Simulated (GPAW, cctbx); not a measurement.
# Ca2YSbS6: deformation density and structure factors from DFT

Aim: compute the bonding part of the density of Ca2YSbS6, find which reflections carry it, and see how it biases an ordinary refinement.

The cell comes from substitution in a known structure type and wasn't matched to any measured phase. All numbers below are calculated.

## 1. Find the equilibrium geometry

The density hangs on the geometry, so cell and atoms are relaxed first, with the symmetry held. The cutoff is set higher than for the density because stress converges slowly with plane waves.

Settings: GPAW 26.7.0, PBE, 570 eV, 3×3×3 k-points, Fermi–Dirac width 0.05 eV, BFGS to 0.03 eV/Å.

```text
cell
1.0
     0.000000000    4.957500000    4.957500000
     4.957500000    0.000000000    4.957500000
     4.957500000    4.957500000    0.000000000
Sb Y Ca S
1 1 2 6
Direct
0.500000000 0.500000000 0.500000000
0.000000000 0.000000000 0.000000000
0.750000000 0.750000000 0.750000000
0.250000000 0.250000000 0.250000000
0.736700000 0.736700000 0.263300000
0.263300000 0.263300000 0.736700000
0.736700000 0.263300000 0.736700000
0.263300000 0.736700000 0.263300000
0.263300000 0.736700000 0.736700000
0.736700000 0.263300000 0.263300000
```

```console
$ OMP_NUM_THREADS=1 mpirun -n 4 gpaw python run.py > gpaw.log
```

```text
BFGS:    0      -47.141618        1.605248
BFGS:    1      -47.334120        0.963670
BFGS:    2      -47.469297        0.403851
BFGS:    3      -47.478517        0.372292
...
BFGS:    6      -47.548699        0.203805
BFGS:    7      -47.554840        0.061709
BFGS:    8      -47.555121        0.005044
cell  7.1286 7.1286 7.1286  60.00 60.00 60.00
volume 256.149 A^3, largest force 0.005 eV/A, largest stress 0.03 GPa
```

After 8 steps the volume has changed by +5.1 % and the energy by -0.414 eV; the largest stress left is 0.03 GPa. It took 1.9 min on 4 cores of Intel(R) Xeon(R) Platinum 8488C (Sapphire Rapids) (shared host), peak memory 1.6 GiB.

Relaxed structure: Fm-3m (no. 225), a = 10.0813 Å, b = 10.0813 Å, c = 10.0813 Å, α = 90.00°, β = 90.00°, γ = 90.00°.

| atom | mult. | x | y | z |
| --- | --- | --- | --- | --- |
| Sb1 | 4 | 1/2 | 0 | 0 |
| Y1 | 4 | 0 | 0 | 0 |
| Ca1 | 8 | 1/4 | 1/4 | 3/4 |
| S1 | 24 | 0 | 0 | 0.7425 |

## 2. Density and charge transfer

X-rays see the whole electron density, so the PAW density is rebuilt with its core regions. Subtracting spherical free atoms from the same code cancels the cores and leaves the deformation density Δρ, the part due to bonding.

Settings: PBE, 450 eV, 3×3×3 k-points, Fermi–Dirac width 0.05 eV; primitive cell of 10 atoms.

```console
$ OMP_NUM_THREADS=1 mpirun -n 4 gpaw python run.py > gpaw.log
```

```text
|iter:   1|       0s |  -49.865684 | +0.42 |       |
|iter:   2|       1s |  -49.369311 | -0.71 | -1.04 |
|iter:   3|       2s |  -47.537885 | -0.69 | -1.10 |
...
|iter:  17|      12s |  -47.446231c| -6.96 | -6.13c|
|iter:  18|      13s |  -47.446231c| -7.30 | -6.53c|
|iter:  19|      13s |  -47.446231c| -7.79c| -6.39c|
```

```text
grid (70, 70, 70)  electrons 226.000  moved by bonding 2.449 e
deformation density beyond 0.5 A of the nuclei: max 0.124, min -0.109 e/A^3
atom        x       y       z   Voronoi charge  moment
Sb1    0.5000  0.5000  0.5000      0.492       0.00
Y 2    0.0000  0.0000  0.0000      0.277       0.00
Ca3    0.7500  0.7500  0.7500      0.505       0.00
Ca4    0.2500  0.2500  0.2500      0.505       0.00
S 5    0.7425  0.7425  0.2575     -0.296       0.00
S 6    0.2575  0.2575  0.7425     -0.296       0.00
S 7    0.7425  0.2575  0.7425     -0.296       0.00
S 8    0.2575  0.7425  0.2575     -0.296       0.00
S 9    0.2575  0.7425  0.7425     -0.296       0.00
S 10   0.7425  0.2575  0.2575     -0.296       0.00
mean inner potential of superposed free atoms 13.612 V
total magnetic moment 0.000 muB
```

Deformation density in a plane through the shortest contact of the Sb atom at the origin, in 0.01 e/Å³ (clipped at ±99); x from -1.6 to 4.0 Å, y from 2.4 down to -2.4 Å:

```text
  0   2   4  -1   .   .   3   4   1   0  -1  -1  -1   0   2   4
  0   1   2  -1  -2  -3   1   2   1   0  -1  -1  -1   0   1   3
  0   0   2   6  10   9   4   1   0   0   0   0   0   0   0   1
  0  -1  -1   3   9   6   1  -1  -1   1   2   3   2   1  -1  -1
  2   0  -5  -7  -4  -5  -7  -3   1   2   3   5   5   3   0  -3
  7   5  -6  -4   .   1  -7   0   8   3  -3   .   2   4   3  -1
 10   9  -3   7   .   .  -2   3  12   4   .   .  -4   4   4   2
  7   5  -6  -4   .   1  -7   0   8   3  -3   .   2   5   3  -1
  2   0  -5  -7  -4  -5  -7  -3   1   2   3   5   5   3   0  -3
  0  -1  -1   3   9   6   1  -1  -1   1   2   3   2   1  -1  -1
  0   0   2   6  10   9   4   1   0   0   0   0   0   0   0   1
  0   1   2  -1  -2  -3   1   2   1   0  -1  -1  -1   0   1   3
  0   2   4   0   .   .   3   4   1   0  -1  -1  -1   0   2   4
```

Atoms in or within 0.15 Å of the plane: Sb (0.0, 0.0), S (2.4, 0.0), S (0.0, 2.4), S (0.0, -2.4) Å. Dots mark points within about 0.45 Å of a nucleus; large values next to them are atomic features.

S gains most (-0.30 e) and Ca loses most (+0.51 e), as electronegativity suggests. Such charges fall far short of formal ones, since overlapping free atoms already put density on their neighbours. Along the shortest contact from the Sb atom at the map's origin, Sb–S at 2.44 Å, Δρ is +0.09 e/Å³ at the midpoint and highest, +0.12, 1.46 Å from Sb (points within 0.5 Å of a nucleus left out): a bond charge, the mark of covalency, pulled towards S. At the midpoints of other shortest contacts it is +0.04 (Y–S, 2.60 Å) e/Å³. Point values carry grid noise of about 0.01 e/Å³. The run needed 19 iterations, 24 s.

## 3. From the density to structure factors

The Fourier components of Δρ, added to those of the free atoms, give the static X-ray structure factors; the Mott–Bethe relation turns them into the Fourier components V of the potential that fast electrons feel.

```text
static structure factors of the conventional cell: F in electrons, V (Mott-Bethe) in volts
   h  k  l      d  |F| table  |F| free   |F| DFT   change   |V| free  |V| DFT  change %
   1  1  1  5.8204    64.519    64.362    63.579   -0.783     0.265    0.384     44.7
   0  2  0  5.0406   306.070   305.839   307.712    1.873     2.584    2.371     -8.2
   0  2  2  3.5643   338.010   338.353   335.301   -3.052     3.114    3.287      5.6
   1  3  1  3.0396    39.135    39.158    38.909   -0.250     0.118    0.128      8.7
   2  2  2  2.9102   107.013   107.390   111.666    4.276     2.838    2.676     -5.7
   0  4  0  2.5203   667.918   668.378   670.642    2.264     6.631    6.567     -1.0
   1  3  3  2.3128    20.140    20.221    20.069   -0.152     0.055    0.051     -6.6
   0  4  2  2.2542   251.159   251.256   251.118   -0.139     1.706    1.709      0.2
   2  4  2  2.0578   292.991   292.783   293.607    0.824     1.858    1.842     -0.8
   3  3  3  1.9401     4.876     4.844     4.567   -0.277     0.186    0.181     -2.5
   1  5  1  1.9401    63.619    63.699    63.455   -0.243     0.443    0.447      0.9
   0  4  4  1.7821   574.132   574.541   573.404   -1.137     4.616    4.633      0.3
   1  5  3  1.7041    46.449    46.378    46.174   -0.203     0.254    0.256      1.0
   2  4  4  1.6802   224.898   224.942   223.743   -1.199     1.251    1.266      1.2
```

The largest X-ray change is +4.28 e on 222, 4.0 % of |F|. For electrons V goes as (Z − F)/g², so a change of F counts against Z − F, which is small at low angle and wherever the atoms' terms cancel: |V| of 111 moves by +44.7 % (0.27 to 0.38 V) against -1.2 % in |F|. The tabulated Hartree–Fock atoms differ from the free DFT atoms by up to 0.46 e, so the choice of reference atom matters too.

## 4. Convergence

Cutoff and k-mesh: one is changed at a time, to find what the result needs.

| run | ΔF 222 (e) | ΔF 022 (e) | ΔF 040 (e) | q(S) (e) | moved (e) | time |
| --- | --- | --- | --- | --- | --- | --- |
| 450 eV 3×3×3 | +4.276 | -3.052 | +2.264 | -0.296 | 2.449 | 24 s |
| 250 eV 3×3×3 | +4.210 | -3.120 | +2.193 | -0.296 | 2.386 | 13 s |
| 350 eV 3×3×3 | +4.263 | -3.063 | +2.246 | -0.296 | 2.442 | 17 s |
| 750 eV 3×3×3 | +4.279 | -3.054 | +2.277 | -0.295 | 2.466 | 45 s |
| 450 eV 2×2×2 | +4.274 | -2.954 | +2.391 | -0.295 | 2.456 | 16 s |
| 450 eV 2×2×2 | +4.274 | -2.954 | +2.391 | -0.295 | 2.456 | 17 s |

Within 0.09 e of the base on all three: 250 eV 3×3×3, 350 eV 3×3×3 and 750 eV 3×3×3. The largest error, 0.127 e, comes with 450 eV 2×2×2. Times are from shared hosts.

## 5. Refining ordinary atoms against data with bonding

Routine crystallography fits spherical atoms. To see the bias, intensities are simulated from tabulated atoms plus the DFT change ΔF, so that bonding alone can misfit (11790 reflections of the full sphere, merged to the counts below, to 0.45 Å, 0.5 % proportional noise plus counting noise, assumed isotropic U as listed, Δρ smeared by the mean U) and refined with cctbx over different ranges.

```
                    range  data      R1  GooF  U Sb1 (true 0.0072)  U Y1 (true 0.008)  U Ca1 (true 0.0101)  U S1 (true 0.0108)  largest shift (Å)  Δρ max, min (e/Å³)
                 all data   350  0.0035  1.22               0.0072             0.0080               0.0101              0.0108             0.0001         0.15, -0.18
 low resolution, d > 0.84    71  0.0036  2.06               0.0071             0.0080               0.0101              0.0108             0.0000         0.11, -0.09
     high order, d < 0.75   255  0.0037  0.91               0.0072             0.0080               0.0101              0.0108             0.0001         0.13, -0.10
occupancies free, d > 0.7   110  0.0033  1.72               0.0072             0.0080               0.0101              0.0109             0.0000         0.10, -0.11
```

With all data GooF is 1.22, diluted by the many high-angle data; the misfit shows at low resolution; the top residual peak lies 0.66 Å from S and 1.79 Å from Sb. No U is off by more than 3 s.u. at low resolution. With Sb1 held at 1 and the scale free, the other occupancies refine to Y1 1.002(0.001), Ca1 1.001(0.002) and S1 1.003(0.002), within three s.u. of full.

## 6. Answer

Bonding moves 2.45 e in the primitive cell of Ca2YSbS6 and changes the structure factors of the conventional cell in the table above by at most 4.28 e (222, 4.0 %). The shortest bond, Sb–S, has Δρ = +0.09 e/Å³ at its midpoint, a covalent bond charge. Within 0.09 e of the base on all three: 250 eV 3×3×3, 350 eV 3×3×3 and 750 eV 3×3×3. The largest error, 0.127 e, comes with 450 eV 2×2×2. With all data GooF is 1.22, diluted by the many high-angle data. Limits: static density, frozen cores, no spin–orbit coupling.

[Outputs are excerpts: Python notices, other lines and further rows are left out; steps that failed or that the build refused (PBEsol, TPSS) are not shown.]

[Logs are printed without paths, hosts, clocks, repeated set-up lines and the standing remarks that a program may print on its own settings, such as how far it seeks lower states.]
